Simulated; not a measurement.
# Vibrations at Si_Zn in ZnO (P6_3mc)

Aim: the vibrational modes that Si_Zn brings to ZnO (P6_3mc) at charge +2. Model: a cell of 72 host atoms with 1 Zn taken out and 1 Si put in, relaxed beforehand.

Method: plane-wave PAW DFT, PBE; finite-displacement force constants among the atoms nearest to a defect, the others at rest; PAW set soft_1.

## Step 1: The starting structure

The cell holds 72 atoms: 35 Zn, 36 O and 1 Si. Cell: a = 9.840 Å, b = 9.840 Å, c = 10.588 Å, α = 90.0°, β = 90.0°, γ = 120.0°. It derives from ZnO (space group P6_3mc). Nearest the centre at fractional (0.444, 0.556, 0.001): Si34 at 0.00 Å, O48 at 1.68 Å, O16 at 1.68 Å, O40 at 1.68 Å, O35 at 1.68 Å, Zn41 at 3.28 Å, Zn9 at 3.28 Å, Zn33 at 3.28 Å. The cell carries charge +2.

The cell's shortest repeat is 9.8 Å.

## Step 2: Vibrational modes, charge +2

Displacing only the atoms next to the defect is far cheaper than the whole cell and serves for modes that stay there; each atom costs up to six self-consistent solves.

The 5 atoms nearest to the defect's starting centre are displaced in turn, the others stay at rest.

phon.qp2/input.yaml

```yaml
crystal:
  lattice:
    - [9.83988876, 0.0, 0.0]
    - [-4.91994438, 8.52159363, 0.0]
    - [0.0, 0.0, 10.58793678]
  atoms:
    - { symbol: Zn, position: [0.22152270903, 0.1096854737, 0.253092906] }
    - { symbol: Zn, position: [0.10959281218, 0.21548094977, 0.0025137684] }
    - { symbol: O, position: [0.11173632444, 0.22235284146, 0.18871020088] }
[... 3 atom lines left out ...]
    - { symbol: O, position: [0.11201425585, 0.22447485395, 0.69230231929] }
    - { symbol: O, position: [0.22247469395, 0.11159606614, 0.93813490526] }
    - { symbol: Zn, position: [0.21524691718, 0.44088095239, 0.24991972589] }
    - { symbol: Zn, position: [0.10959165483, 0.56063479399, 0.00251445143] }
    - { symbol: O, position: [0.11173989705, 0.55590165013, 0.18870896071] }
[... 1 atom line left out ...]
    - { symbol: Zn, position: [0.22444326209, 0.4454804088, 0.74559154831] }
[... 1 atom line left out ...]
    - { symbol: O, position: [0.11201629174, 0.55406004782, 0.69230229511] }
    - { symbol: O, position: [0.25788042365, 0.46219739281, 0.94958648525] }
[... 4 atom lines left out ...]
    - { symbol: Zn, position: [0.22176476351, 0.77811236363, 0.74808816873] }
[... 2 atom lines left out ...]
    - { symbol: O, position: [0.22247586974, 0.77739804659, 0.93813489209] }
[... 1 atom line left out ...]
    - { symbol: Zn, position: [0.43924048424, 0.21547753643, 0.0025137461] }
    - { symbol: O, position: [0.44397487289, 0.2223569157, 0.18870784989] }
[... 3 atom lines left out ...]
    - { symbol: O, position: [0.44581796744, 0.22447999655, 0.69230429939] }
[... 1 atom line left out ...]
    - { symbol: Zn, position: [0.55899409735, 0.44088572859, 0.24991758514] }
    - { symbol: Si, position: [0.44441320255, 0.55546520317, 0.00115805367] }
    - { symbol: O, position: [0.44441551053, 0.55546572367, 0.15968448718] }
[... 1 atom line left out ...]
    - { symbol: Zn, position: [0.55440067459, 0.44548786182, 0.74559166681] }
[... 1 atom line left out ...]
    - { symbol: O, position: [0.44441397139, 0.55547055894, 0.68748730524] }
    - { symbol: O, position: [0.53767837114, 0.46219973642, 0.94958491995] }
    - { symbol: Zn, position: [0.55898758545, 0.78462750666, 0.2499161469] }
    - { symbol: Zn, position: [0.43924125325, 0.89028778777, 0.00251498564] }
    - { symbol: O, position: [0.44397258063, 0.88814181005, 0.18870944371] }
[... 1 atom line left out ...]
    - { symbol: Zn, position: [0.55439624386, 0.77544058049, 0.74559582508] }
[... 1 atom line left out ...]
    - { symbol: O, position: [0.44581685559, 0.88786554416, 0.69230184076] }
    - { symbol: O, position: [0.53767638006, 0.74199765578, 0.9495851799] }
[... 9 atom lines left out ...]
    - { symbol: Zn, position: [0.78440120129, 0.56063454565, 0.00251312372] }
    - { symbol: O, position: [0.77752494518, 0.55590209622, 0.18870901358] }
[... 3 atom lines left out ...]
    - { symbol: O, position: [0.77540491863, 0.55406324437, 0.69230046736] }
[... 2 atom lines left out ...]
    - { symbol: Zn, position: [0.7844050391, 0.89028984931, 0.00251493669] }
    - { symbol: O, position: [0.7775196923, 0.88814004048, 0.18870947471] }
[... 1 atom line left out ...]
    - { symbol: Zn, position: [0.88970553943, 0.77811421746, 0.74808768793] }
[... 1 atom line left out ...]
    - { symbol: O, position: [0.77540238038, 0.88786374167, 0.69230160939] }
    - { symbol: O, position: [0.88827805523, 0.77739967558, 0.93813476069] }
  host:
    repeats: [3, 3, 2]
    atoms:
      - { symbol: Zn, position: [0.66666667, 0.33333333, 0.50145862] }
      - { symbol: Zn, position: [0.33333333, 0.66666667, 0.00145862] }
      - { symbol: O, position: [0.33333333, 0.66666667, 0.38054138] }
      - { symbol: O, position: [0.66666667, 0.33333333, 0.88054138] }
total_charge: 2
basis:
  ecutwfc: 420
  xc_grid: 2
hamiltonian:
  xc: pbe
  pseudopotentials: { kind: paw, paw: { folder: soft_1 } }
kpoints:
  mp_grid: { grid: [1, 1, 1] }
scf:
  occupations: { method: fermi_dirac, width: 0.01 }
  max_iter: 60
output: {}
checkpoint:
  read: "../qp2.relax_smeared.run"
  write: "../phon.qp2.run"
  compress: false
  write_wavefunctions: false
  write_every: 100000
phonons:
  supercell: [1, 1, 1]
  displaced_sites: [15, 33, 34, 39, 47]
```

Launch:

```bash
$ dft run input.yaml --threads 4 --pin off --max-ram 7536MiB --backend cpu --events-out ev --progress --plain --runs-dir out
```

Numbers of over 12 decimals in the logs are rounded to 6 here.

What it wrote:

```text
[... repeated set-up lines and file paths are left out, and long positions are rounded to six places ...]
Warning: the atoms were moved onto the symmetric positions of the space group found under crystal.symmetry.tolerance 1.0e-5 (fractional; [...]
Warning: checkpoint.read: the run can stay near the saved state's solution: 58 site(s) moved relative to the saved geometry (max |Δs| = 6.341e-6 fractional); [...]
Engine: dft, aarch64-unknown-linux-gnu
Pseudopotentials: kind: paw
Pseudopotential: Zn, paw, valence charge 12, recommended cutoff 420 eV (normal), soft_1/Zn.paw
Pseudopotential: O, paw, valence charge 6, recommended cutoff 420 eV (normal), soft_1/O.paw
Pseudopotential: Si, paw, valence charge 4, recommended cutoff 420 eV (normal), soft_1/Si.paw
Functional definition: PBE
  parameter kappa = 0.804
  parameter beta = 0.066725
  exchange = pbe_x(kappa = kappa, mu = beta*pi^2/3)
  correlation = pbe_c(beta = beta)
Crystal: 72 atoms, lattice volume = 887.815 Å³
Basis set: ecut = 420 eV, 17399 PW (Γ), exchange–correlation on 144×144×144 points (8 copies of the dense FFT grid, shifted against one another)
Bands: 391, of which v1, the nominal top of the filled ones, is band 319 counted from 1 (318 counted from 0)
Symmetry: 1 space group operations
k-points: 1
Non-local potential: Zn, projectors of the file, l = 0: 2, l = 1: 2, l = 2: 3, l = 3: 1
Non-local potential: O, projectors of the file, l = 0: 2, l = 1: 2, l = 2: 1
Non-local potential: Si, projectors of the file, l = 0: 2, l = 1: 2, l = 2: 1
PAW form: soft (Blöchl's): semilocal exchange-correlation on the pseudo side does not see the compensation charge
PAW one-centre angular grid: Zn, 590 points (default); XC on 64 Gauss nodes
PAW one-centre angular grid: O, 110 points (default); XC on 64 Gauss nodes
PAW one-centre angular grid: Si, 110 points (default); XC on 64 Gauss nodes
Initial density: read from a saved state, or passed on in memory by an earlier SCF of this step, an earlier step, the calling program or the single point that the run made first, carried with its atoms to this geometry
Initial wavefunctions: pseudopotential atomic-orbital guess
Functional: x = pbe(κ = 0.804, μ = 0.219515), c = pbe(β = 0.066725)
iter 1 solved again at ethr=5.63e-8 eV; its pass at ethr=3.10e-3 eV (dr2=3.59e-4 eV) is discarded
SCF iter   1: F=—  HF=-137260.037611 eV  |F-HF|=—  |Δ(HF+E_count)|=         —  Δρ=8.02e-6  dr2=2.25e-7  ethr=5.63e-8  ⟨swp⟩=3.0  Hψ=2909  notcnv=0
preconditioner: auto → Resta (q_TF=auto, 2.582 Å⁻¹)  ε∞=7.5  [insulator: Δε(μ)=0.670 eV  Ē_g=12.309 eV  σ=0.010 eV  W_gap=1.00  n_scr=242 (ndim 8)  ℏωp=31.5 eV  f_vac=0.047  D(μ)=0.00/eV (n_scr^D=0)  ε∞_Penn≈7.5]
SCF iter   2: F=—  HF=-137260.038471 eV  |F-HF|=—  |Δ(HF+E_count)|=   8.60e-4  Δρ=4.40e-6  dr2=8.28e-8  ethr=3.53e-11  ⟨swp⟩=3.0  Hψ=1027  notcnv=0
SCF iter   3: F=—  HF=-137260.038471 eV  |F-HF|=—  |Δ(HF+E_count)|=   8.24e-9  Δρ=2.44e-6  dr2=2.56e-8  ethr=1.30e-11  ⟨swp⟩=3.0  Hψ=803  notcnv=0
SCF iter   4: F=—  HF=-137260.038471 eV  |F-HF|=—  |Δ(HF+E_count)|=   1.98e-9  Δρ=6.73e-7  dr2=3.52e-9  ethr=4.01e-12  ⟨swp⟩=3.0  Hψ=658  notcnv=0
SCF iter   5: F=—  HF=-137260.038471 eV  |F-HF|=—  |Δ(HF+E_count)|=  4.66e-10  Δρ=2.83e-7  dr2=7.57e-10  ethr=1.00e-12  ⟨swp⟩=2.0  Hψ=673  notcnv=0
SCF iter   6: F=—  HF=-137260.038471 eV  |F-HF|=—  |Δ(HF+E_count)|=    0.00e0  Δρ=1.88e-7  dr2=3.16e-10  ethr=1.00e-12  ⟨swp⟩=1.0  Hψ=391  notcnv=0
SCF iter   7: F=-137260.038471 eV  HF=-137260.038471 eV  |F-HF|=2.91e-11  |Δ(HF+E_count)|=  2.91e-11  Δρ=5.78e-8  dr2=2.70e-11  ethr=1.00e-12  ⟨swp⟩=3.0  Hψ=1388  notcnv=0
SCF 1 converged in 7 iterations: F = -137260.038471 eV  dr2 = 2.70e-11
[...]
SCF 2 converged in 10 iterations: F = -137260.038411 eV  dr2 = 3.10e-12
[...]
SCF 3 converged in 10 iterations: F = -137260.038415 eV  dr2 = 3.56e-14
[...]
SCF 4 converged in 10 iterations: F = -137260.038436 eV  dr2 = 2.16e-12
[...]
SCF 5 converged in 10 iterations: F = -137260.038438 eV  dr2 = 4.91e-14
[...]
SCF 6 converged in 10 iterations: F = -137260.038440 eV  dr2 = 2.99e-12
[...]
SCF 7 converged in 10 iterations: F = -137260.038446 eV  dr2 = 5.32e-14
[...]
SCF 8 converged in 11 iterations: F = -137260.038361 eV  dr2 = 1.44e-12
[...]
SCF 9 converged in 9 iterations: F = -137260.038361 eV  dr2 = 3.12e-12
[...]
SCF 10 converged in 11 iterations: F = -137260.038360 eV  dr2 = 1.42e-12
[...]
SCF 11 converged in 9 iterations: F = -137260.038361 eV  dr2 = 3.33e-12
[...]
SCF 12 converged in 11 iterations: F = -137260.038371 eV  dr2 = 1.79e-12
[...]
SCF 13 converged in 9 iterations: F = -137260.038353 eV  dr2 = 3.75e-12
[...]
SCF 14 converged in 10 iterations: F = -137260.038449 eV  dr2 = 3.25e-12
[...]
SCF 27 converged in 10 iterations: F = -137260.038449 eV  dr2 = 5.51e-14
[...]
SCF 28 converged in 10 iterations: F = -137260.038404 eV  dr2 = 2.83e-12
[...]
SCF 29 converged in 9 iterations: F = -137260.038399 eV  dr2 = 3.40e-12
[...]
SCF 30 converged in 10 iterations: F = -137260.038440 eV  dr2 = 3.01e-12
[...]
SCF 31 converged in 10 iterations: F = -137260.038446 eV  dr2 = 5.36e-14
SCF converged after 7 iterations
Free energy (F): -137260.038471 eV
Harris-Foulkes:  -137260.038471 eV  (|F-HF|=2.91e-11)
Internal energy: -137260.038471 eV  (E = F + TS)
E sigma→0 (E₀):  -137260.038471 eV
Fermi energy:    7.049513 eV
--- Per-component energies (eV) ---
  E_band       = 846.142057
  E_kinetic    = 11183.246830
  E_local      = -79530.905854  (includes V_loc(G=0)·N_el)
  E_nonlocal   = 30790.411877
  E_hartree    = 29925.482966
  E_xc         = -5320.250568
  E_vxc        = -5045.986522  (∫ρ·V_xc dr)
  E_paw        = -72879.188872  (= ΣΔE_a)
  E_vpaw       = -16401.608443  (= ΣTr[D̂ρ^β])
  E_aug_tail   = 0.018242  (compensation charges beyond the density's cutoff)
  E_ewald      = -51428.853091
  E_smearing   = -0.000000  (= −TS)
  E_closure    = -0.000000  (closes the sum)
  E_deformation_potential = 27.098925  (in the stress; not in F)
  Σ components = -137260.038471   (vs F -137260.038471, Δ=0.00e0)
--- Forces (eV/Å), atoms counted from 1 ---
  atom   1  Zn     0.00000004    -0.00023137     0.00019274
  atom   2  Zn     0.00020685    -0.00009519    -0.00001379
  [... 6 atoms left out ...]
  atom   9  Zn    -0.00001218    -0.00000699    -0.00023979
  [... 3 atoms left out ...]
  atom  13  Zn    -0.00010012    -0.00005785     0.00005391
  [... 2 atoms left out ...]
  atom  16  O     -0.00067897    -0.00039188    -0.00129874
  [... 16 atoms left out ...]
  atom  33  Zn     0.00001206    -0.00000697    -0.00023988
  atom  34  Si    -0.00000038    -0.00000043     0.00381657
  atom  35  O     -0.00000000    -0.00000036    -0.00170368
  [... 4 atoms left out ...]
  atom  40  O      0.00067915    -0.00039200    -0.00129873
  atom  41  Zn    -0.00000002     0.00001401    -0.00023979
  [... 3 atoms left out ...]
  atom  45  Zn    -0.00000001     0.00011552     0.00005389
  [... 2 atoms left out ...]
  atom  48  O      0.00000002     0.00078476    -0.00129691
  [... 24 atoms left out ...]
  max |Σ_I F_I| component: 1.54e-5 eV/Å
--- Band table (eV) ---
  k-point 0: bands = ["-12.6628", "-11.5151", "-11.5151", "-11.4877", [... 383 left out ...] "15.5094", "15.5119", "15.5737", "15.5737"]
--- Phonons: 30 displaced members + reference (amplitude 0.0025 Å, Σ member SCF iterations 297) ---
  symmetry images taken by strict's conditions (phonons.symmetry_images: auto; settled by no image being taken that strict refuses)
  force constants formed among 5 of 72 sites (O 15, Si 33, O 34, O 39, O 47); the other 67 at rest. The modes move the named sites alone.
  the frequencies, the zero-point energy and the sums are of the block with the acoustic sum rule laid on its rows. Row sums over every site: 2.5e-3 eV/Å² at the most
  transpose residual: 1.7e-4 eV/Å²
  largest component of a force at the reference: 3.8e-3 eV/Å on a named site, 2.0e-3 eV/Å on a site at rest
  frequencies among the named sites at Γ of the cell (cm⁻¹): 209.95 209.95 213.74 265.13 272.88 272.89 383.38 383.39 468.86 469.42 469.43 728.14 772.51 772.51 775.86
  unstable modes among the named sites: 0
  frequencies as built, with no sum rule (cm⁻¹): 209.95 209.95 213.72 265.13 272.88 272.88 383.38 383.38 468.84 469.43 469.43 728.14 772.51 772.51 775.85
  zero-point energy: 0.413365 eV/cell   skipped modes (ω ≤ 0): 0
  not written: the harmonic force-constant file, the file of eigenvectors (these modes' are written with the force constants), the density of states and the dispersion, which are of every site
```

It took 9.8 min on 4 threads of Arm Neoverse N1, shared host; peak memory 1.4 GiB; 38 min of CPU time.

In the SCF lines HF is the Harris–Foulkes energy and dr2 the Hartree energy of the density residual, in eV; the loop may stop once dr2 is under the threshold and the program's other checks hold. Hψ counts applications of the Hamiltonian.

Frequencies (cm⁻¹): 210, 210, 214, 265, 273, 273, 383, 383, 469, 469, 469, 728, 773, 773, 776.

The highest modes, neighbours within 0.3 cm⁻¹ together, with the atoms that hold the largest share of the mass-weighted motion:

```
mode (cm⁻¹)  modes     mostly on  share
        776      1  Si34 and 4 O   1.00
        773      2  Si34 and 3 O   1.00
        728      1     4 O atoms   1.00
        469      2     4 O atoms   0.81
        469      1     4 O atoms   0.81
        383      2     4 O atoms   1.00
        273      2     4 O atoms   1.00
        265      1     3 O atoms   1.00
```

Displacements in the mode at 776 cm⁻¹, the longest set to 1:

```
atom      x      y      z
 O35   0.00   0.00   1.00
Si34   0.00   0.00  -0.78
 O16   0.22   0.12   0.12
 O40  -0.21   0.12   0.12
 O48   0.00  -0.25   0.12
```

The same force constants with one atom's mass changed (harmonic; one of equivalent atoms and modes; a selection: the three modes with most weight on each atom were tried, and rows pass where the shift fits the atom's share).

```
atom  mass (u)  new mass (u)  mode (cm⁻¹)  with the new mass (cm⁻¹)  old over new
 O16    15.999        17.999          772                       760         1.016
 O48    15.999        17.999          728                       714         1.020
 O48    15.999        17.999          383                       378         1.015
 O16    15.999        17.999          273                       267         1.022
 O48    15.999        17.999          265                       260         1.021
Si34    28.085        29.974          776                       764         1.015
Si34    28.085        29.974          772                       761         1.015
```

## Step 3: Results

| Property | Result |
| --- | --- |
| atoms displaced | 5 |
| highest modes | 776, 773 (2 modes), 728, 469 (2 modes) cm⁻¹ |
| highest mode lies on | Si34 and 4 O, share 1.00 |

The highest mode among the displaced atoms lies at 776 cm⁻¹, with a share of 1.00 on Si34 and 4 O. More than 3 % above the host's highest zone-centre mode (518 cm⁻¹, from a linear-response run of the host's unit cell, which may be at another functional or a lower cutoff, so it is good to some per cent) lie 776 cm⁻¹ (Si34 and 4 O), 773 cm⁻¹ (2 modes, Si34 and 3 O), 728 cm⁻¹ (4 O atoms). A mode above the host's spectrum can't spread into the crystal, and holding atoms can only lower the highest mode, so that one is local unless the host has higher modes off the zone centre. In the relaxed cell the nearest neighbours of Si34 are O35 at 1.68 Å, O40 at 1.68 Å and O16 at 1.68 Å. Limits: harmonic modes at zero temperature, the far atoms held, one cell of 72 atoms sampled at the zone centre, and PBE's own bond lengths, which move frequencies by a few per cent.

[Logs are printed without paths, hosts, clocks, repeated set-up lines and the standing remarks that a program may print on its own settings, such as how far it seeks lower states.]

[Hosts, paths, dates, database ids (printed as entryN), source tags and the programs' standing remarks are cut or masked in the printed files.]

[For some hosts the program warned that the k-mesh of the response run may be too coarse for force constants and the static dielectric constant; such warnings are not shown here.]
